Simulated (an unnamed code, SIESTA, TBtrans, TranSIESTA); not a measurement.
# Ca(111) with the stacking steps - + -: electron transport

Which level of theory is enough for the transmission of Ca(111) with the stacking steps - + -? The current runs along the third cell vector; the first and last atoms are layers of the leads.

Program: SIESTA 5.4.2, TranSIESTA 5.4.2, TBtrans 5.4.2 and the unnamed code. Level of theory: PBE, numerical atomic orbitals (DZP), PseudoDojo norm-conserving files converted to PSML; other levels are named step by step, in the first sound run; inputs show where later runs differ. Results are calculated unless marked as measured.

Report form: the programs' logs are mostly left out.

### Step 1. The starting structure

The cell holds 16 atoms: 16 Ca. Cell: a = 3.903 Å, b = 3.903 Å, c = 50.992 Å, α = 90.0°, β = 90.0°, γ = 60.0°. Regions: left electrode layer, 3 atoms (3 Ca); scattering region, 10 atoms (10 Ca); right electrode layer, 3 atoms (3 Ca). The structure's axis is c.

Coordinates:

```cif
data_structure
_symmetry_space_group_name_H-M 'P 1'
_symmetry_Int_Tables_number 1
_cell_length_a 3.9032
_cell_length_b 3.9032
_cell_length_c 50.9916
_cell_angle_alpha 90.000
_cell_angle_beta 90.000
_cell_angle_gamma 60.000
_cell_volume 672.79
loop_
_atom_site_label
_atom_site_type_symbol
_atom_site_fract_x
_atom_site_fract_y
_atom_site_fract_z
_atom_site_occupancy
Ca1 Ca 0.00000 0.00000 0.03125 1
Ca2 Ca 0.33333 0.33333 0.09375 1
Ca3 Ca 0.66667 0.66667 0.15625 1
Ca4 Ca 0.00000 0.00000 0.21875 1
Ca5 Ca 0.33333 0.33333 0.28125 1
Ca6 Ca 0.66667 0.66667 0.34375 1
Ca7 Ca 0.33333 0.33333 0.40625 1
Ca8 Ca 0.66667 0.66667 0.46875 1
Ca9 Ca 0.33333 0.33333 0.53125 1
Ca10 Ca 0.66667 0.66667 0.59375 1
Ca11 Ca 0.00000 0.00000 0.65625 1
Ca12 Ca 0.33333 0.33333 0.71875 1
Ca13 Ca 0.66667 0.66667 0.78125 1
Ca14 Ca 0.00000 0.00000 0.84375 1
Ca15 Ca 0.33333 0.33333 0.90625 1
Ca16 Ca 0.66667 0.66667 0.96875 1
```

### Step 2. The electrode

The half-infinite leads enter through self-energies, which come from the Hamiltonian of one bulk principal layer. This run also gives the lead's Fermi level, to which the junction is matched.

Input file ELEC.fdf:

```
SystemLabel ELEC
NumberOfAtoms 3
NumberOfSpecies 1
%block ChemicalSpeciesLabel
  1 20 Ca
%endblock ChemicalSpeciesLabel
LatticeConstant 1.0 Ang
%block LatticeVectors
  3.903229 0.000000 0.000000
  1.951615 3.380296 0.000000
  0.000000 0.000000 9.560920
%endblock LatticeVectors
AtomicCoordinatesFormat Ang
%block AtomicCoordinatesAndAtomicSpecies
  0.000000 0.000000 1.593487 1
  1.951615 1.126765 4.780460 1
  3.903229 2.253531 7.967434 1
%endblock AtomicCoordinatesAndAtomicSpecies
XC.Functional GGA
XC.Authors PBE
PAO.BasisSize DZP
PAO.EnergyShift 0.01 Ry
PAO.SplitNorm 0.15
Mesh.Cutoff 300 Ry
ElectronicTemperature 300 K
Spin non-polarized
MaxSCFIterations 200
SCF.MustConverge true
SCF.DM.Tolerance 0.0001
SCF.H.Tolerance 0.001 eV
SCF.Mixer.Method Pulay
SCF.Mixer.Weight 0.05
SCF.Mixer.History 10
WriteMullikenPop 1
%block kgrid.MonkhorstPack
  8 0 0 0.0
  0 8 0 0.0
  0 0 10 0.0
%endblock kgrid.MonkhorstPack
Diag.ParallelOverK true
TS.HS.Save true
TS.DE.Save true
```

Launch:

```console
$ OMP_NUM_THREADS=1 mpirun -n 4 siesta ELEC.fdf > dzp.lead.out
```

On 4 MPI ranks of Arm Neoverse V1, shared host.

Numbers from this step:

```yaml
free_energy: -3156.2976 eV
fermi_energy: -3.110 eV
orbitals: 27
largest_coupling_past_the_next_principal_layer: 0 eV
```

SIESTA lists orbital radii in bohr. The longest on the lead's atoms, 8.41 bohr, is 4.45 Å, so two such orbitals overlap up to 8.90 Å; the nearest atoms of layers two apart are 12.95 Å apart. The projectors of the pseudopotentials let the Hamiltonian reach a little farther than the overlap.

A principal layer may touch only the next one. The stored Hamiltonian has no element past the next layer.

### Step 3. The junction at zero bias, case PBE, DZP

This step: PBE, numerical atomic orbitals (DZP), PseudoDojo norm-conserving files converted to PSML; open system by non-equilibrium Green functions (TranSIESTA 5.4.2).

The scattering region is made self-consistent with the leads attached; the density comes from a contour in the complex plane, and the charge is free to flow in or out.

Input file DEV.fdf:

```
SystemLabel DEV
NumberOfAtoms 16
NumberOfSpecies 1
%block ChemicalSpeciesLabel
  1 20 Ca
%endblock ChemicalSpeciesLabel
LatticeConstant 1.0 Ang
%block LatticeVectors
  3.903229 0.000000 0.000000
  1.951615 3.380296 0.000000
  0.000000 0.000000 50.991576
%endblock LatticeVectors
AtomicCoordinatesFormat Ang
%block AtomicCoordinatesAndAtomicSpecies
  0.000000 0.000000 1.593487 1
  1.951615 1.126765 4.780460 1
  3.903229 2.253531 7.967434 1
  0.000000 0.000000 11.154407 1
  1.951615 1.126765 14.341381 1
  3.903229 2.253531 17.528354 1
  1.951615 1.126765 20.715328 1
  3.903229 2.253531 23.902301 1
  1.951615 1.126765 27.089275 1
  3.903229 2.253531 30.276248 1
  0.000000 0.000000 33.463222 1
  1.951615 1.126765 36.650195 1
  3.903229 2.253531 39.837169 1
  0.000000 0.000000 43.024142 1
  1.951615 1.126765 46.211116 1
  3.903229 2.253531 49.398089 1
%endblock AtomicCoordinatesAndAtomicSpecies
XC.Functional GGA
XC.Authors PBE
PAO.BasisSize DZP
PAO.EnergyShift 0.01 Ry
PAO.SplitNorm 0.15
Mesh.Cutoff 300 Ry
ElectronicTemperature 300 K
Spin non-polarized
MaxSCFIterations 200
SCF.MustConverge true
SCF.DM.Tolerance 0.002
SCF.H.Tolerance 0.03 eV
TS.SCF.DM.Tolerance 0.0001
TS.SCF.H.Tolerance 2.205e-04 Ry
SCF.Mixer.Method Pulay
SCF.Mixer.Weight 0.05
SCF.Mixer.History 10
WriteMullikenPop 1
%block kgrid.MonkhorstPack
  8 0 0 0.0
  0 8 0 0.0
  0 0 2 0.0
%endblock kgrid.MonkhorstPack
%block TS.Elecs
  Left
  Right
%endblock TS.Elecs
%block TS.Elec.Left
  HS ELEC.TSHS
  DM-init bulk
  chemical-potential Left
  semi-inf-direction -A3
  electrode-position 1
  bulk true
  Eta 0.0001 eV
  Out-of-core true
  tbt.Out-of-core false
%endblock TS.Elec.Left
%block TS.Elec.Right
  HS ELEC.TSHS
  DM-init bulk
  chemical-potential Right
  semi-inf-direction +A3
  electrode-position end -1
  bulk true
  Eta 0.0001 eV
  Out-of-core true
  tbt.Out-of-core false
%endblock TS.Elec.Right
%block TS.ChemPots
  Left
  Right
%endblock TS.ChemPots
%block TS.ChemPot.Left
  mu V/2
  contour.eq
    begin
      C-Left
      T-Left
    end
%endblock TS.ChemPot.Left
%block TS.Contour.C-Left
  part circle
  from -70.0 eV + V/2 to -10 kT + V/2
  points 40
  method g-legendre
%endblock TS.Contour.C-Left
%block TS.Contour.T-Left
  part tail
  from prev to inf
  points 10
  method g-fermi
%endblock TS.Contour.T-Left
%block TS.ChemPot.Right
  mu -V/2
  contour.eq
    begin
      C-Right
      T-Right
    end
%endblock TS.ChemPot.Right
%block TS.Contour.C-Right
  part circle
  from -70.0 eV - V/2 to -10 kT - V/2
  points 40
  method g-legendre
%endblock TS.Contour.C-Right
%block TS.Contour.T-Right
  part tail
  from prev to inf
  points 10
  method g-fermi
%endblock TS.Contour.T-Right
TS.Elecs.Neglect.Principal true
TS.Contours.Eq.Pole 2.5 eV
%block TS.Contours.nEq
  neq
%endblock TS.Contours.nEq
%block TS.Contour.nEq.neq
  part line
  from -|V|/2 - 5 kT to |V|/2 + 5 kT
  delta 0.02 eV
  method mid-rule
%endblock TS.Contour.nEq.neq
Diag.ParallelOverK true
SaveElectrostaticPotential true
DM.UseSaveDM true
SolutionMethod transiesta
TS.Voltage 0 eV
TS.SCF.dQ.Converge false
TS.Contours.nEq.Eta 0.005 eV
```

Launch:

```console
$ OMP_NUM_THREADS=1 mpirun -n 4 siesta DEV.fdf > dzp.scf0.out
```

Hardware: 4 MPI ranks.

This step gave:

```
orbitals                         : 144
excess charge of the open region : 0.00146 e
```

The open region is not held to a fixed charge; it ends 0.0015 electron over neutrality, which is small.

### Step 4. Transmission at zero bias, case PBE, DZP

This step: PBE, numerical atomic orbitals (DZP), PseudoDojo norm-conserving files converted to PSML; open system by non-equilibrium Green functions (TBtrans 5.4.2).

T(E) comes from the Green function of the saved Hamiltonian with both leads attached, energy by energy.

Input file TBT.fdf:

```
TS.Voltage 0 eV
%block TBT.k
  14 0 0 0.0
  0 14 0 0.0
  0 0 1 0.0
%endblock TBT.k
%block TBT.Contour.line
  from -1.02 eV to 1.02 eV
  delta 0.04 eV
  method mid-rule
%endblock TBT.Contour.line
TBT.T.Bulk true
TBT.DOS.Gf true
TBT.T.Eig 0
TBT.Elecs.Eta 0.0001 eV
%include DEV.fdf
```

Launch:

```console
$ OMP_NUM_THREADS=1 mpirun -n 4 tbtrans TBT.fdf > dzp.tbt0.out
```

This step gave:

- transmission at the Fermi level: 1.063
- open channels of the lead: 1.198
- conductance: 1.068 G₀
- conductance per area: 6.27e14 S/m²

One spin. Transmission against energy, zero at the Fermi level:

| energy (eV) | transmission |
| --- | --- |
| -1.000 | 0.995 |
| -0.920 | 0.983 |
| -0.840 | 1.06 |
| -0.800 | 0.954 |
| -0.720 | 1.03 |
| -0.600 | 1.11 |
| -0.520 | 1.06 |
| -0.440 | 1.08 |
| -0.360 | 1.09 |
| -0.320 | 1.04 |
| -0.240 | 1.02 |
| -0.160 | 1.05 |
| -0.040 | 1.06 |
| 0.000 | 1.06 |
| 0.040 | 1.12 |
| 0.160 | 0.928 |
| 0.240 | 0.957 |
| 0.320 | 0.916 |
| 0.440 | 0.897 |
| 0.520 | 0.821 |
| 0.600 | 0.947 |
| 0.720 | 1.14 |
| 0.800 | 1.15 |
| 0.920 | 1.21 |
| 1.000 | 1.21 |

At the mean Fermi level; k in fractions of b1, b2. Transmission by k, the first 40 of 100 rows:

| k1 | k2 | weight | t |
| --- | --- | --- | --- |
| -0.4286 | -1.24e-17 | 0.0102 | 1.659 |
| -0.3571 | 9.60e-18 | 0.0102 | 0.9984 |
| -0.2857 | -7.14e-18 | 0.0102 | 9.16e-8 |
| -0.2143 | -6.22e-18 | 0.0102 | 0.9997 |
| -0.1429 | -3.57e-18 | 0.0102 | 0.9999 |
| -0.07143 | -1.79e-18 | 0.0102 | 0.9999 |
| 0 | 0 | 0.005102 | 0.9999 |
| 0.5 | 2.05e-17 | 0.005102 | 1.661 |
| -0.4286 | 0.07143 | 0.0102 | 1.69 |
| -0.3571 | 0.07143 | 0.0102 | 0.9413 |
| -0.2857 | 0.07143 | 0.0102 | 0.9991 |
| -0.2143 | 0.07143 | 0.0102 | 5.87e-6 |
| -0.1429 | 0.07143 | 0.0102 | 0.9998 |
| -0.07143 | 0.07143 | 0.0102 | 0.9999 |
| 0 | 0.07143 | 0.0102 | 0.9999 |
| 0.07143 | 0.07143 | 0.0102 | 0.9999 |
| 0.1429 | 0.07143 | 0.0102 | 0.9999 |
| 0.2143 | 0.07143 | 0.0102 | 0.9998 |
| 0.2857 | 0.07143 | 0.0102 | 5.86e-6 |
| 0.3571 | 0.07143 | 0.0102 | 0.9991 |
| 0.4286 | 0.07143 | 0.0102 | 0.9414 |
| 0.5 | 0.07143 | 0.0102 | 1.69 |
| -0.4286 | 0.1429 | 0.0102 | 1.698 |
| -0.3571 | 0.1429 | 0.0102 | 1.49 |
| -0.2857 | 0.1429 | 0.0102 | 0.9929 |
| -0.2143 | 0.1429 | 0.0102 | 0.9954 |
| -0.1429 | 0.1429 | 0.0102 | 0.9951 |
| -0.07143 | 0.1429 | 0.0102 | 0.9998 |
| 0 | 0.1429 | 0.0102 | 0.9999 |
| 0.07143 | 0.1429 | 0.0102 | 0.9999 |
| 0.1429 | 0.1429 | 0.0102 | 0.9999 |
| 0.2143 | 0.1429 | 0.0102 | 0.9998 |
| 0.2857 | 0.1429 | 0.0102 | 0.9951 |
| 0.3571 | 0.1429 | 0.0102 | 0.9954 |
| 0.4286 | 0.1429 | 0.0102 | 0.9929 |
| 0.5 | 0.1429 | 0.0102 | 1.49 |
| -0.4286 | 0.2143 | 0.0102 | 1.545 |
| -0.3571 | 0.2143 | 0.0102 | 1.545 |
| -0.2857 | 0.2143 | 0.0102 | 0.9978 |
| -0.2143 | 0.2143 | 0.0102 | 0.9908 |

Mulliken DOS an atom, one spin over height of the atomic layer and energy from the Fermi level.

Values in states/eV, 22 rows by 10 columns, each cell a mean:
```
0.429 0.357 0.360 0.348 0.348 0.360 0.354 0.365 0.352 0.418
0.440 0.351 0.322 0.288 0.287 0.321 0.349 0.399 0.441 0.492
0.381 0.312 0.296 0.271 0.271 0.296 0.311 0.316 0.323 0.387
0.443 0.363 0.327 0.294 0.294 0.326 0.358 0.394 0.399 0.433
0.416 0.339 0.306 0.310 0.309 0.306 0.338 0.375 0.388 0.434
0.329 0.272 0.274 0.270 0.270 0.275 0.272 0.288 0.297 0.331
0.328 0.302 0.298 0.276 0.276 0.299 0.301 0.282 0.273 0.343
0.349 0.354 0.405 0.391 0.389 0.403 0.350 0.319 0.299 0.306
0.383 0.358 0.386 0.354 0.352 0.384 0.356 0.361 0.355 0.375
0.323 0.290 0.301 0.299 0.298 0.301 0.291 0.294 0.297 0.336
0.350 0.308 0.310 0.302 0.302 0.310 0.307 0.321 0.320 0.344
0.324 0.290 0.284 0.269 0.270 0.284 0.289 0.308 0.315 0.323
0.323 0.296 0.290 0.270 0.270 0.290 0.295 0.319 0.338 0.345
0.316 0.311 0.328 0.326 0.326 0.328 0.309 0.304 0.301 0.313
0.313 0.293 0.287 0.280 0.280 0.288 0.293 0.303 0.306 0.319
0.365 0.369 0.373 0.366 0.368 0.377 0.368 0.353 0.335 0.337
0.301 0.299 0.295 0.283 0.282 0.294 0.295 0.302 0.309 0.308
0.316 0.308 0.300 0.288 0.285 0.293 0.299 0.316 0.327 0.325
0.267 0.257 0.254 0.248 0.250 0.255 0.256 0.260 0.261 0.267
0.265 0.260 0.257 0.250 0.249 0.254 0.256 0.266 0.272 0.271
0.261 0.259 0.255 0.250 0.248 0.251 0.253 0.261 0.269 0.268
0.246 0.244 0.242 0.240 0.240 0.243 0.243 0.245 0.247 0.247
```
Columns: height of the atomic layer (Å) from 11.2 to 39.8; rows upwards: energy from the Fermi level (eV) from -1 to 1.

One spin. Open channels of the lead against energy, zero at the Fermi level:

| energy (eV) | open channels of the lead |
| --- | --- |
| -1.000 | 0.994 |
| -0.960 | 0.994 |
| -0.880 | 1.01 |
| -0.840 | 1.08 |
| -0.800 | 0.955 |
| -0.720 | 1.05 |
| -0.680 | 1.08 |
| -0.640 | 1.08 |
| -0.560 | 1.08 |
| -0.520 | 1.08 |
| -0.440 | 1.11 |
| -0.400 | 1.11 |
| -0.360 | 1.14 |
| -0.280 | 1.11 |
| -0.240 | 1.11 |
| -0.200 | 1.11 |
| -0.120 | 1.14 |
| -0.080 | 1.14 |
| -0.040 | 1.20 |
| 0.000 | 1.20 |
| 0.040 | 1.26 |
| 0.080 | 1.20 |
| 0.120 | 1.20 |
| 0.200 | 1.15 |
| 0.240 | 1.12 |
| 0.280 | 1.12 |
| 0.360 | 1.06 |
| 0.400 | 1.03 |
| 0.440 | 1.15 |
| 0.520 | 0.984 |
| 0.560 | 1.11 |
| 0.640 | 1.17 |
| 0.680 | 1.23 |
| 0.720 | 1.35 |
| 0.800 | 1.29 |
| 0.840 | 1.35 |
| 0.880 | 1.35 |
| 0.960 | 1.35 |
| 1.000 | 1.29 |

One spin; device region. The density of states, device by energy, zero at the Fermi level; read off at these points:

| energy (eV) | density of states, device (states/eV) |
| --- | --- |
| -1.000 | 2.48 |
| -0.960 | 2.42 |
| -0.880 | 2.37 |
| -0.840 | 3.11 |
| -0.800 | 2.35 |
| -0.720 | 2.56 |
| -0.680 | 2.60 |
| -0.640 | 2.53 |
| -0.560 | 2.97 |
| -0.520 | 2.89 |
| -0.440 | 4.09 |
| -0.400 | 3.30 |
| -0.360 | 3.09 |
| -0.280 | 3.14 |
| -0.240 | 3.41 |
| -0.200 | 2.89 |
| -0.120 | 2.98 |
| -0.080 | 2.89 |
| -0.040 | 3.00 |
| 0.000 | 2.98 |
| 0.040 | 3.37 |
| 0.080 | 3.06 |
| 0.120 | 3.15 |
| 0.200 | 3.17 |
| 0.240 | 3.32 |
| 0.280 | 5.37 |
| 0.360 | 2.65 |
| 0.400 | 2.81 |
| 0.440 | 3.22 |
| 0.520 | 2.53 |
| 0.560 | 3.52 |
| 0.640 | 3.47 |
| 0.680 | 3.55 |
| 0.720 | 3.77 |
| 0.800 | 3.12 |
| 0.840 | 3.10 |
| 0.880 | 4.08 |
| 0.960 | 4.19 |
| 1.000 | 3.21 |

The conductance is 1.07 G0. By hand: With G0 = 2e²/h = 77.48 µS, G = 1.07 × 77.48 µS = 82.7 µS, a resistance of 12.1 kΩ a cell. Per area that is a resistance of 0.00159 Ω µm², or 0.183 fΩ m² once the contact resistance of the lead's 1.206 channels (thermal mean) is taken off.

### Step 5. The same cell by plane waves

This step: PBE, plane waves with PAW; transmission by layers (unnamed code).

Plane waves have no basis tied to the atoms, so this run checks the orbital bases from outside. It uses PAW potentials and a periodic cell whose end atoms stand for the leads. Level: PBE, plane waves with PAW; transmission by layers.

Input file input.yaml:

```yaml
crystal:
  lattice:
    - [3.9032294321, 0.0, 0.0]
    - [1.9516147161, 3.380295845, 0.0]
    - [0.0, 0.0, 50.9915757748]
  atoms:
    - { symbol: Ca, position: [0.0, 0.0, 0.03125] }
    - { symbol: Ca, position: [0.333333333, 0.333333333, 0.09375] }
    - { symbol: Ca, position: [0.666666667, 0.666666667, 0.15625] }
    - { symbol: Ca, position: [0.0, 0.0, 0.21875] }
    - { symbol: Ca, position: [0.333333333, 0.333333333, 0.28125] }
    - { symbol: Ca, position: [0.666666667, 0.666666667, 0.34375] }
    - { symbol: Ca, position: [0.333333333, 0.333333333, 0.40625] }
    - { symbol: Ca, position: [0.666666667, 0.666666667, 0.46875] }
    - { symbol: Ca, position: [0.333333333, 0.333333333, 0.53125] }
    - { symbol: Ca, position: [0.666666667, 0.666666667, 0.59375] }
    - { symbol: Ca, position: [0.0, 0.0, 0.65625] }
    - { symbol: Ca, position: [0.333333333, 0.333333333, 0.71875] }
    - { symbol: Ca, position: [0.666666667, 0.666666667, 0.78125] }
    - { symbol: Ca, position: [0.0, 0.0, 0.84375] }
    - { symbol: Ca, position: [0.333333333, 0.333333333, 0.90625] }
    - { symbol: Ca, position: [0.666666667, 0.666666667, 0.96875] }
kpoints:
  mp_grid: { grid: [8, 8, 1] }
hamiltonian:
  xc: pbe
scf:
  occupations: { method: fermi_dirac, width: 0.05 }
output:
  transmission: { leads: [[0, 3]], e_range: [-1.0, 1.0], de: 0.04, kmesh: [14, 14] }
  write_potential: true
  write_density: true
  volumetric_format: npy
```

Launch:

```console
$ dft run input.yaml --threads 4 --pin off --max-ram 7168MiB --backend cpu --events-out ev --progress --plain --runs-dir out
```

The job ended after 2.1 min (4 threads; peak memory 1.6 GiB).

Numbers from this step:

```
free energy                     : -29069.8518 eV
transmission at the Fermi level : 0.7793
```

One spin. The transmission by energy, zero at the Fermi level:

| energy (eV) | transmission |
| --- | --- |
| -1.000 | 0.829 |
| -0.960 | 0.828 |
| -0.880 | 0.826 |
| -0.840 | 0.874 |
| -0.800 | 0.896 |
| -0.720 | 0.888 |
| -0.680 | 0.872 |
| -0.640 | 0.844 |
| -0.560 | 0.824 |
| -0.520 | 0.826 |
| -0.440 | 0.712 |
| -0.400 | 0.709 |
| -0.360 | 0.704 |
| -0.280 | 0.731 |
| -0.240 | 0.719 |
| -0.200 | 0.693 |
| -0.120 | 0.616 |
| -0.080 | 0.611 |
| -0.040 | 0.664 |
| 0.000 | 0.779 |
| 0.040 | 0.725 |
| 0.080 | 0.523 |
| 0.120 | 0.517 |
| 0.200 | 0.514 |
| 0.240 | 0.580 |
| 0.280 | 0.631 |
| 0.360 | 0.782 |
| 0.400 | 0.634 |
| 0.440 | 0.636 |
| 0.480 | 0.679 |
| 0.520 | 0.668 |
| 0.560 | 0.655 |
| 0.640 | 0.649 |
| 0.680 | 0.579 |
| 0.720 | 0.571 |
| 0.800 | 0.410 |
| 0.840 | 0.491 |
| 0.880 | 0.425 |
| 0.960 | 0.444 |
| 1.000 | 0.527 |

One spin. The open channels of the lead by energy, zero at the Fermi level:

| energy (eV) | open channels of the lead |
| --- | --- |
| -1.000 | 0.832 |
| -0.920 | 0.842 |
| -0.800 | 0.903 |
| -0.720 | 0.903 |
| -0.600 | 0.872 |
| -0.520 | 0.872 |
| -0.440 | 0.811 |
| -0.320 | 0.857 |
| -0.240 | 0.735 |
| -0.160 | 0.735 |
| -0.040 | 0.969 |
| 0.000 | 1.09 |
| 0.040 | 1 |
| 0.160 | 0.724 |
| 0.240 | 0.724 |
| 0.320 | 0.969 |
| 0.440 | 1 |
| 0.520 | 1.15 |
| 0.600 | 1.26 |
| 0.720 | 0.985 |
| 0.800 | 1.02 |
| 0.920 | 1.26 |
| 1.000 | 1.31 |

The transmission at the Fermi level is 0.779.

At the Fermi level the transmission is 0.779.

### Step 6. Self-consistent junction, 0 V, case basis TZP, energy shift 0.002 Ry

This step: PBE, numerical atomic orbitals (TZP), PseudoDojo norm-conserving files converted to PSML; open system by non-equilibrium Green functions (TranSIESTA 5.4.2).

Changed here: basis TZP, energy shift 0.002 Ry. A smaller basis is cheaper as a rule and a larger one more complete; the conductance shows what that is worth. The electrode was run again at this level first.

DEV.fdf, as its differences from that of step 3:

```diff
@@ -33,4 +33,4 @@
 XC.Authors PBE
-PAO.BasisSize DZP
-PAO.EnergyShift 0.01 Ry
+PAO.BasisSize TZP
+PAO.EnergyShift 0.002 Ry
 PAO.SplitNorm 0.15
```

Launch:

```console
$ OMP_NUM_THREADS=1 mpirun -n 4 siesta DEV.fdf > long.scf0.out
```

The open region is not held to a fixed charge; it ends 0.0023 electron over neutrality, which is small.

### Step 7. T(E) at 0 V, case basis TZP, energy shift 0.002 Ry

This step: PBE, numerical atomic orbitals (TZP), PseudoDojo norm-conserving files converted to PSML; open system by non-equilibrium Green functions (TBtrans 5.4.2).

TBT.fdf is that of step 4.

Launch:

```console
$ OMP_NUM_THREADS=1 mpirun -n 4 tbtrans TBT.fdf > long.tbt0.out
```

One spin. The transmission by energy, zero at the Fermi level:

| energy (eV) | transmission |
| --- | --- |
| -1.000 | 0.964 |
| -0.960 | 0.975 |
| -0.880 | 1.01 |
| -0.840 | 1.05 |
| -0.800 | 1.07 |
| -0.720 | 1.07 |
| -0.680 | 1.07 |
| -0.640 | 1.07 |
| -0.560 | 1.06 |
| -0.520 | 1.07 |
| -0.440 | 1.10 |
| -0.400 | 1.12 |
| -0.360 | 1.12 |
| -0.280 | 1.10 |
| -0.240 | 1.04 |
| -0.200 | 1.05 |
| -0.120 | 1.09 |
| -0.080 | 1.06 |
| -0.040 | 1.06 |
| 0.000 | 1.10 |
| 0.040 | 1.10 |
| 0.080 | 1.15 |
| 0.120 | 1.06 |
| 0.200 | 1.09 |
| 0.240 | 0.992 |
| 0.280 | 0.996 |
| 0.360 | 0.959 |
| 0.400 | 1.00 |
| 0.440 | 0.972 |
| 0.520 | 1.06 |
| 0.560 | 1.01 |
| 0.640 | 1.01 |
| 0.680 | 1.07 |
| 0.720 | 1.20 |
| 0.800 | 1.22 |
| 0.840 | 1.16 |
| 0.880 | 1.16 |
| 0.960 | 1.21 |
| 1.000 | 1.22 |

The conductance is 1.09 G0, 1.9 % over that of the case PBE, DZP. Per area that is a resistance of 0.00156 Ω µm², or 0.126 fΩ m² once the contact resistance of the lead's 1.184 channels (thermal mean) is taken off.

### Step 8. Self-consistent junction, 0 V

This step: PBE, numerical atomic orbitals (DZ), PseudoDojo norm-conserving files converted to PSML; open system by non-equilibrium Green functions (TranSIESTA 5.4.2).

Changed here: basis DZ. A smaller basis is cheaper as a rule and a larger one more complete; the conductance shows what that is worth. The electrode was run again at this level first.

DEV.fdf, as its differences from that of step 6:

```diff
@@ -33,4 +33,4 @@
 XC.Authors PBE
-PAO.BasisSize TZP
-PAO.EnergyShift 0.002 Ry
+PAO.BasisSize DZ
+PAO.EnergyShift 0.01 Ry
 PAO.SplitNorm 0.15
```

Launch:

```console
$ OMP_NUM_THREADS=1 mpirun -n 4 siesta DEV.fdf > dz.scf0.out
```

The run finished with changed settings (basis = "DZ"); it serves as a test.

At this level the lead has no channel at the Fermi level, though it is a metal at the first level: this basis is too small to describe it, and what T shows is the broadening's floor.

The two runs compared:

| quantity | this run | sound run | difference |
| --- | --- | --- | --- |
| orbitals | 96 | 144 | -48 |
| excess charge of the open region (e) | 0.0209 | 0.00146 | 0.0194 |

One result that differs is the excess charge of the open region, 0.0209 e against 0.00146 e.

(Part 1 of 2 ends here.)

[Logs are printed without paths, hosts, clocks, repeated set-up lines and the standing remarks that a program may print on its own settings, such as how far it seeks lower states.]

[Hosts, paths, dates, database ids (printed as entryN), source tags and the programs' standing remarks are cut or masked in the printed files.]
